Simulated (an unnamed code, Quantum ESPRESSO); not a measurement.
# Charging Al(111), 5 layers, part 3 of 6

Wanted: the capacitance of Al(111), 5 layers by the effective screening medium.

Quantum ESPRESSO 7.5; plane-wave DFT, PBE, GBRV ultrasoft pseudopotentials; geometry by the unnamed code with PAW datasets.

So far. Step 3 (Self-consistent run: charge -0.0213 e): Gauss's law asks for a slope of 180.95 q/A = -0.543 eV/Å in the gap; the run gives -0.542. Step 4 (SCF with pw.x: charge -0.0107 e): The electrode's potential over the Fermi level goes from 1.842 to 2.954 eV, the far face's from 4.106 to 4.107 eV.

**5. SCF with pw.x**

Input file q2.in:

```
&control
  prefix = 'q2'
  outdir = './out'
  pseudo_dir = './pseudo'
  calculation = 'scf'
  tprnfor = .true.
/
&system
  ibrav = 0
  nat = 5
  ntyp = 1
  ecutwfc = 40
  ecutrho = 200
  occupations = 'smearing'
  smearing = 'mv'
  degauss = 0.02
  assume_isolated = 'esm'
  esm_bc = 'bc3'
  tot_charge = 0.0
/
&electrons
  conv_thr = 1e-08
  mixing_beta = 0.4
  electron_maxstep = 120
  mixing_mode = 'local-TF'
  startingpot = 'file'
/
ATOMIC_SPECIES
  Al  26.9815  al_pbe_v1.uspp.F.UPF
CELL_PARAMETERS angstrom
  2.86378246382125 0.00000000000000 0.00000000000000
  1.43189123191063 2.48010836458159 0.00000000000000
  0.00000000000000 0.00000000000000 24.35307436090000
ATOMIC_POSITIONS crystal
  Al  0.666666666667 0.666666666667 -0.130734373337
  Al  0.000000000000 0.000000000000 -0.034719038437
  Al  0.333333333333 0.333333333333 0.061296296463
  Al  0.666666666667 0.666666666667 0.156969526821
  Al  0.000000000000 -0.000000000000 0.253922105430
K_POINTS automatic
  12 12 1 0 0 0
```

Command:

```
$ cp -r out/q1.save out/q2.save
$ OMP_NUM_THREADS=1 mpirun -n 2 pw.x -nk 2 -in q2.in > q2.out
```

Output:

```text
[banner, memory and clock lines left out]
Program PWSCF v.7.5 starts
[...]
Message from routine setup:
[...]
number of electrons       =        15.00
     number of Kohn-Sham states=           12
     kinetic-energy cutoff     =      40.0000  Ry
     charge density cutoff     =     200.0000  Ry
[...]
number of k points=    19  Marzari-Vanderbilt smearing, width (Ry)=  0.0200
[...]
Dense  grid:    55683 G-vectors     FFT dimensions: (  25,  25, 216)
[...]
The initial density is read from file :
[...]
negative rho (up, down):  1.565E-04 0.000E+00
     Starting wfcs are   20 randomized atomic wfcs
[...]
negative rho (up, down):  2.225E-04 0.000E+00
[...]
estimated scf accuracy    <       0.85294035 Ry
[...]
negative rho (up, down):  3.678E-04 0.000E+00
[...]
estimated scf accuracy    <       0.20173656 Ry
[...]
negative rho (up, down):  4.302E-05 0.000E+00
[...]
estimated scf accuracy    <       0.00872642 Ry
[...]
negative rho (up, down):  2.365E-05 0.000E+00
[...]
estimated scf accuracy    <       0.00350228 Ry
[...]
negative rho (up, down):  1.878E-05 0.000E+00
[...]
estimated scf accuracy    <       0.00257879 Ry
[...]
negative rho (up, down):  2.148E-05 0.000E+00
[...]
estimated scf accuracy    <       0.00182089 Ry
[...]
negative rho (up, down):  3.643E-05 0.000E+00
[...]
estimated scf accuracy    <       0.00283521 Ry
[...]
negative rho (up, down):  2.690E-05 0.000E+00
[...]
estimated scf accuracy    <       0.00130102 Ry
[...]
negative rho (up, down):  9.331E-06 0.000E+00
[...]
estimated scf accuracy    <       0.01667445 Ry
[...]
negative rho (up, down):  1.824E-05 0.000E+00
[...]
estimated scf accuracy    <       0.01462047 Ry
[...]
negative rho (up, down):  6.873E-06 0.000E+00
[...]
estimated scf accuracy    <       0.01959506 Ry
[...]
negative rho (up, down):  1.105E-05 0.000E+00
[...]
estimated scf accuracy    <       0.00639361 Ry
[...]
negative rho (up, down):  1.094E-05 0.000E+00
[...]
estimated scf accuracy    <       0.00096592 Ry
[...]
negative rho (up, down):  4.933E-05 0.000E+00
[...]
estimated scf accuracy    <       0.00018722 Ry
[...]
negative rho (up, down):  4.776E-05 0.000E+00
[...]
estimated scf accuracy    <       0.00046995 Ry
[...]
negative rho (up, down):  6.242E-05 0.000E+00
[...]
estimated scf accuracy    <       0.00050231 Ry
[...]
negative rho (up, down):  7.126E-05 0.000E+00
[...]
estimated scf accuracy    <       0.00053745 Ry
[...]
negative rho (up, down):  5.503E-05 0.000E+00
[...]
estimated scf accuracy    <       0.00012044 Ry
[...]
negative rho (up, down):  1.266E-04 0.000E+00
[...]
estimated scf accuracy    <       0.00024642 Ry
[...]
negative rho (up, down):  1.240E-04 0.000E+00
[...]
estimated scf accuracy    <       0.00020158 Ry
[...]
negative rho (up, down):  1.329E-04 0.000E+00
[...]
estimated scf accuracy    <       0.00020619 Ry
[...]
negative rho (up, down):  1.510E-04 0.000E+00
[...]
estimated scf accuracy    <       0.00018179 Ry
[...]
negative rho (up, down):  1.778E-04 0.000E+00
[...]
estimated scf accuracy    <       0.00009306 Ry
[...]
negative rho (up, down):  1.489E-04 0.000E+00
[...]
estimated scf accuracy    <       0.00000739 Ry
[...]
negative rho (up, down):  1.405E-04 0.000E+00
[...]
estimated scf accuracy    <       0.00000860 Ry
[...]
negative rho (up, down):  1.403E-04 0.000E+00
[...]
estimated scf accuracy    <       0.00000977 Ry
[...]
negative rho (up, down):  1.511E-04 0.000E+00
[...]
estimated scf accuracy    <       0.00000576 Ry
[...]
negative rho (up, down):  1.679E-04 0.000E+00
[...]
estimated scf accuracy    <       0.00000386 Ry
[...]
negative rho (up, down):  1.568E-04 0.000E+00
[...]
estimated scf accuracy    <       0.00000039 Ry
[...]
negative rho (up, down):  1.625E-04 0.000E+00
[...]
estimated scf accuracy    <       0.00000060 Ry
[...]
negative rho (up, down):  1.638E-04 0.000E+00
[...]
estimated scf accuracy    <       0.00000004 Ry
[...]
negative rho (up, down):  1.658E-04 0.000E+00
[...]
estimated scf accuracy    <       0.00000001 Ry
[...]
negative rho (up, down):  1.651E-04 0.000E+00
[...]
estimated scf accuracy    <       0.00000004 Ry
[...]
negative rho (up, down):  1.655E-04 0.000E+00
[...]
the Fermi energy is    -4.1020 ev
!    total energy              =     -33.48623717 Ry
     estimated scf accuracy    <          3.0E-09 Ry
     smearing contrib. (-TS)   =      -0.00036229 Ry
     internal energy E=F+TS    =     -33.48587488 Ry
[...]
one-electron contribution =   -3667.81551287 Ry
     hartree contribution      =    1834.77489923 Ry
     xc contribution           =     -21.28281182 Ry
     ewald contribution        =    1820.83755058 Ry
     convergence has been achieved in  34 iterations
     negative rho (up, down):  1.655E-04 0.000E+00
[...]
Total force =     0.003686     Total SCF correction =     0.000117
[...]
```

This step gave:

| Quantity | Value |
| --- | --- |
| Fermi energy | -4.102 eV |
| vacuum line at the lower end of the cell, over the Fermi level | 4.113 eV |
| slope of the potential above | 1.83e-4 eV/Å |
| vacuum line at the upper end of the cell, over the Fermi level | 4.102 eV |

The run needed 34 iterations to bring the estimated error under 1e-08 Ry.

The electrode's potential over the Fermi level goes from 2.954 to 4.102 eV, the far face's from 4.107 to 4.113 eV.

**6. SCF with pw.x: charge 0.0107 e**

q3.in, as its differences from the input of step 5:

```diff
@@ -1,3 +1,3 @@
 &control
-  prefix = 'q2'
+  prefix = 'q3'
   outdir = './out'
@@ -18,3 +18,3 @@
   esm_bc = 'bc3'
-  tot_charge = 0.0
+  tot_charge = 0.0107
 /
```

Command:

```
$ cp -r out/q2.save out/q3.save
$ OMP_NUM_THREADS=1 mpirun -n 2 pw.x -nk 2 -in q3.in > q3.out
```

Output:

```text
[banner, memory and clock lines left out]
Program PWSCF v.7.5 starts
[...]
Message from routine setup:
[...]
number of electrons       =        14.99
     number of Kohn-Sham states=           11
     kinetic-energy cutoff     =      40.0000  Ry
     charge density cutoff     =     200.0000  Ry
[...]
number of k points=    19  Marzari-Vanderbilt smearing, width (Ry)=  0.0200
[...]
Dense  grid:    55683 G-vectors     FFT dimensions: (  25,  25, 216)
[...]
The initial density is read from file :
[...]
negative rho (up, down):  1.653E-04 0.000E+00
     Starting wfcs are   20 randomized atomic wfcs
[...]
negative rho (up, down):  2.267E-04 0.000E+00
[...]
estimated scf accuracy    <       0.83225113 Ry
[...]
negative rho (up, down):  4.024E-04 0.000E+00
[...]
estimated scf accuracy    <       0.20430051 Ry
[...]
negative rho (up, down):  6.634E-05 0.000E+00
[...]
estimated scf accuracy    <       0.00855368 Ry
[...]
negative rho (up, down):  5.031E-05 0.000E+00
[...]
estimated scf accuracy    <       0.03060984 Ry
[...]
negative rho (up, down):  3.731E-05 0.000E+00
[...]
estimated scf accuracy    <       0.00612227 Ry
[...]
negative rho (up, down):  6.445E-06 0.000E+00
[...]
estimated scf accuracy    <       0.00371362 Ry
[...]
negative rho (up, down):  5.163E-07 0.000E+00
[...]
estimated scf accuracy    <       0.00027612 Ry
[...]
negative rho (up, down):  6.981E-07 0.000E+00
[...]
estimated scf accuracy    <       0.00061234 Ry
[...]
negative rho (up, down):  8.112E-06 0.000E+00
[...]
estimated scf accuracy    <       0.00067216 Ry
[...]
negative rho (up, down):  7.100E-05 0.000E+00
[...]
estimated scf accuracy    <       0.00044541 Ry
[...]
negative rho (up, down):  2.625E-05 0.000E+00
[...]
estimated scf accuracy    <       0.00096340 Ry
[...]
negative rho (up, down):  4.573E-05 0.000E+00
[...]
estimated scf accuracy    <       0.00050615 Ry
[...]
negative rho (up, down):  1.138E-04 0.000E+00
[...]
estimated scf accuracy    <       0.00001572 Ry
[...]
negative rho (up, down):  9.720E-05 0.000E+00
[...]
estimated scf accuracy    <       0.00010890 Ry
[...]
negative rho (up, down):  1.440E-04 0.000E+00
[...]
estimated scf accuracy    <       0.00011613 Ry
[...]
negative rho (up, down):  1.629E-04 0.000E+00
[...]
estimated scf accuracy    <       0.00005216 Ry
[...]
negative rho (up, down):  1.545E-04 0.000E+00
[...]
estimated scf accuracy    <       0.00003331 Ry
[...]
negative rho (up, down):  1.607E-04 0.000E+00
[...]
estimated scf accuracy    <       0.00002245 Ry
[...]
negative rho (up, down):  1.671E-04 0.000E+00
[...]
estimated scf accuracy    <       0.00001943 Ry
[...]
negative rho (up, down):  1.514E-04 0.000E+00
[...]
estimated scf accuracy    <       0.00000582 Ry
[...]
negative rho (up, down):  1.725E-04 0.000E+00
[...]
estimated scf accuracy    <       0.00003003 Ry
[...]
negative rho (up, down):  1.804E-04 0.000E+00
[...]
estimated scf accuracy    <       0.00000191 Ry
[...]
negative rho (up, down):  1.791E-04 0.000E+00
[...]
estimated scf accuracy    <       0.00000384 Ry
[...]
negative rho (up, down):  1.750E-04 0.000E+00
[...]
estimated scf accuracy    <       0.00000319 Ry
[...]
negative rho (up, down):  1.716E-04 0.000E+00
[...]
estimated scf accuracy    <       0.00000148 Ry
[...]
negative rho (up, down):  1.717E-04 0.000E+00
[...]
estimated scf accuracy    <       0.00000152 Ry
[...]
negative rho (up, down):  1.779E-04 0.000E+00
[...]
estimated scf accuracy    <       0.00000133 Ry
[...]
negative rho (up, down):  1.789E-04 0.000E+00
[...]
estimated scf accuracy    <       0.00000093 Ry
[...]
negative rho (up, down):  1.726E-04 0.000E+00
[...]
estimated scf accuracy    <       0.00000036 Ry
[...]
negative rho (up, down):  1.734E-04 0.000E+00
[...]
estimated scf accuracy    <       0.00000013 Ry
[...]
negative rho (up, down):  1.734E-04 0.000E+00
[...]
estimated scf accuracy    <       0.00000021 Ry
[...]
negative rho (up, down):  1.730E-04 0.000E+00
[...]
estimated scf accuracy    <       0.00000021 Ry
[...]
negative rho (up, down):  1.731E-04 0.000E+00
[...]
estimated scf accuracy    <       0.00000017 Ry
[...]
negative rho (up, down):  1.723E-04 0.000E+00
[...]
estimated scf accuracy    <       0.00000016 Ry
[...]
negative rho (up, down):  1.723E-04 0.000E+00
[...]
estimated scf accuracy    <       0.00000013 Ry
[...]
negative rho (up, down):  1.725E-04 0.000E+00
[...]
estimated scf accuracy    <       0.00000014 Ry
[...]
negative rho (up, down):  1.730E-04 0.000E+00
[...]
estimated scf accuracy    <       0.00000014 Ry
[...]
negative rho (up, down):  1.722E-04 0.000E+00
[...]
estimated scf accuracy    <       0.00000012 Ry
[...]
negative rho (up, down):  1.721E-04 0.000E+00
[...]
estimated scf accuracy    <       0.00000011 Ry
[...]
negative rho (up, down):  1.704E-04 0.000E+00
[...]
estimated scf accuracy    <       0.00000004 Ry
[...]
negative rho (up, down):  1.717E-04 0.000E+00
[...]
estimated scf accuracy    <       0.00000002 Ry
[...]
negative rho (up, down):  1.728E-04 0.000E+00
[...]
the Fermi energy is    -5.2694 ev
!    total energy              =     -33.48253595 Ry
     estimated scf accuracy    <          4.2E-09 Ry
     smearing contrib. (-TS)   =      -0.00037586 Ry
     internal energy E=F+TS    =     -33.48216009 Ry
[...]
one-electron contribution =   -3666.52681923 Ry
     hartree contribution      =    1833.48566740 Ry
     xc contribution           =     -21.27855884 Ry
     ewald contribution        =    1820.83755058 Ry
     convergence has been achieved in  42 iterations
     negative rho (up, down):  1.728E-04 0.000E+00
[...]
Total force =     0.003696     Total SCF correction =     0.000091
[...]
```

This step gave:

```
Fermi energy                                                   : -5.269 eV
vacuum line at the lower end of the cell, over the Fermi level : 4.108 eV
slope of the potential above                                   : 0.2727 eV/Å
vacuum line at the upper end of the cell, over the Fermi level : 5.270 eV
```

The electrode's potential over the Fermi level goes from 4.102 to 5.270 eV, the far face's from 4.113 to 4.108 eV.

**7. SCF with pw.x: charge 0.0213 e**

q4.in, as its differences from the input of step 6:

```diff
@@ -1,3 +1,3 @@
 &control
-  prefix = 'q3'
+  prefix = 'q4'
   outdir = './out'
@@ -18,3 +18,3 @@
   esm_bc = 'bc3'
-  tot_charge = 0.0107
+  tot_charge = 0.0213
 /
```

Command:

```
$ cp -r out/q3.save out/q4.save
$ OMP_NUM_THREADS=1 mpirun -n 2 pw.x -nk 2 -in q4.in > q4.out
```

Output:

```text
[banner, memory and clock lines left out]
Program PWSCF v.7.5 starts
[...]
Message from routine setup:
[...]
number of electrons       =        14.98
     number of Kohn-Sham states=           11
     kinetic-energy cutoff     =      40.0000  Ry
     charge density cutoff     =     200.0000  Ry
[...]
number of k points=    19  Marzari-Vanderbilt smearing, width (Ry)=  0.0200
[...]
Dense  grid:    55683 G-vectors     FFT dimensions: (  25,  25, 216)
[...]
The initial density is read from file :
[...]
negative rho (up, down):  1.727E-04 0.000E+00
     Starting wfcs are   20 randomized atomic wfcs
[...]
negative rho (up, down):  2.480E-04 0.000E+00
[...]
estimated scf accuracy    <       0.81572832 Ry
[...]
negative rho (up, down):  4.451E-04 0.000E+00
[...]
estimated scf accuracy    <       0.20575908 Ry
[...]
negative rho (up, down):  6.376E-05 0.000E+00
[...]
estimated scf accuracy    <       0.00820500 Ry
[...]
negative rho (up, down):  4.795E-05 0.000E+00
[...]
estimated scf accuracy    <       0.02432474 Ry
[...]
negative rho (up, down):  2.682E-05 0.000E+00
[...]
estimated scf accuracy    <       0.00434450 Ry
[...]
negative rho (up, down):  3.656E-06 0.000E+00
[...]
estimated scf accuracy    <       0.00217280 Ry
[...]
negative rho (up, down):  4.114E-06 0.000E+00
[...]
estimated scf accuracy    <       0.00143655 Ry
[...]
negative rho (up, down):  3.875E-06 0.000E+00
[...]
estimated scf accuracy    <       0.00098609 Ry
[...]
negative rho (up, down):  5.077E-05 0.000E+00
[...]
estimated scf accuracy    <       0.00086185 Ry
[...]
negative rho (up, down):  3.805E-05 0.000E+00
[...]
estimated scf accuracy    <       0.00205675 Ry
[...]
negative rho (up, down):  4.101E-05 0.000E+00
[...]
estimated scf accuracy    <       0.00044044 Ry
[...]
negative rho (up, down):  5.052E-05 0.000E+00
[...]
estimated scf accuracy    <       0.00001493 Ry
[...]
negative rho (up, down):  4.542E-05 0.000E+00
[...]
estimated scf accuracy    <       0.00010983 Ry
[...]
negative rho (up, down):  1.427E-04 0.000E+00
[...]
estimated scf accuracy    <       0.00005639 Ry
[...]
negative rho (up, down):  1.434E-04 0.000E+00
[...]
estimated scf accuracy    <       0.00002349 Ry
[...]
negative rho (up, down):  1.324E-04 0.000E+00
[...]
estimated scf accuracy    <       0.00000945 Ry
[...]
negative rho (up, down):  1.729E-04 0.000E+00
[...]
estimated scf accuracy    <       0.00000067 Ry
[...]
negative rho (up, down):  1.617E-04 0.000E+00
[...]
estimated scf accuracy    <       0.00000416 Ry
[...]
negative rho (up, down):  1.638E-04 0.000E+00
[...]
estimated scf accuracy    <       0.00000015 Ry
[...]
negative rho (up, down):  1.628E-04 0.000E+00
[...]
estimated scf accuracy    <       0.00000031 Ry
[...]
negative rho (up, down):  1.790E-04 0.000E+00
[...]
estimated scf accuracy    <       0.00000103 Ry
[...]
negative rho (up, down):  1.821E-04 0.000E+00
[...]
estimated scf accuracy    <       0.00000006 Ry
[...]
negative rho (up, down):  1.703E-04 0.000E+00
[...]
estimated scf accuracy    <       0.00000022 Ry
[...]
negative rho (up, down):  1.727E-04 0.000E+00
[...]
estimated scf accuracy    <       0.00000037 Ry
[...]
negative rho (up, down):  1.754E-04 0.000E+00
[...]
estimated scf accuracy    <       0.00000002 Ry
[...]
negative rho (up, down):  1.781E-04 0.000E+00
[...]
estimated scf accuracy    <       0.00000001 Ry
[...]
negative rho (up, down):  1.789E-04 0.000E+00
[...]
the Fermi energy is    -6.4423 ev
!    total energy              =     -33.47796555 Ry
     estimated scf accuracy    <          6.1E-10 Ry
     smearing contrib. (-TS)   =      -0.00038152 Ry
     internal energy E=F+TS    =     -33.47758403 Ry
[...]
one-electron contribution =   -3665.23474086 Ry
     hartree contribution      =    1832.19383880 Ry
     xc contribution           =     -21.27423255 Ry
     ewald contribution        =    1820.83755058 Ry
     convergence has been achieved in  27 iterations
     negative rho (up, down):  1.789E-04 0.000E+00
[...]
Total force =     0.003741     Total SCF correction =     0.000046
[...]
```

Read from the output:

| Item | Value |
| --- | --- |
| Fermi energy | -6.442 eV |
| vacuum line at the lower end of the cell, over the Fermi level | 4.104 eV |
| slope of the potential above | 0.5427 eV/Å |
| vacuum line at the upper end of the cell, over the Fermi level | 6.443 eV |

The electrode's potential over the Fermi level goes from 5.270 to 6.443 eV, the far face's from 4.108 to 4.104 eV.

(Continued in part 4 of 6.)

[Logs are printed without paths, hosts, clocks, repeated set-up lines and the standing remarks that a program may print on its own settings, such as how far it seeks lower states.]

[Hosts, paths, dates, database ids (printed as entryN), source tags and the programs' standing remarks are cut or masked in the printed files.]

[Maps of the electrostatic potential energy from the unnamed code leave out the sawtooth potential of an applied field or a dipole correction, so their vacuum need not be flat; planar profiles and work functions include it.]
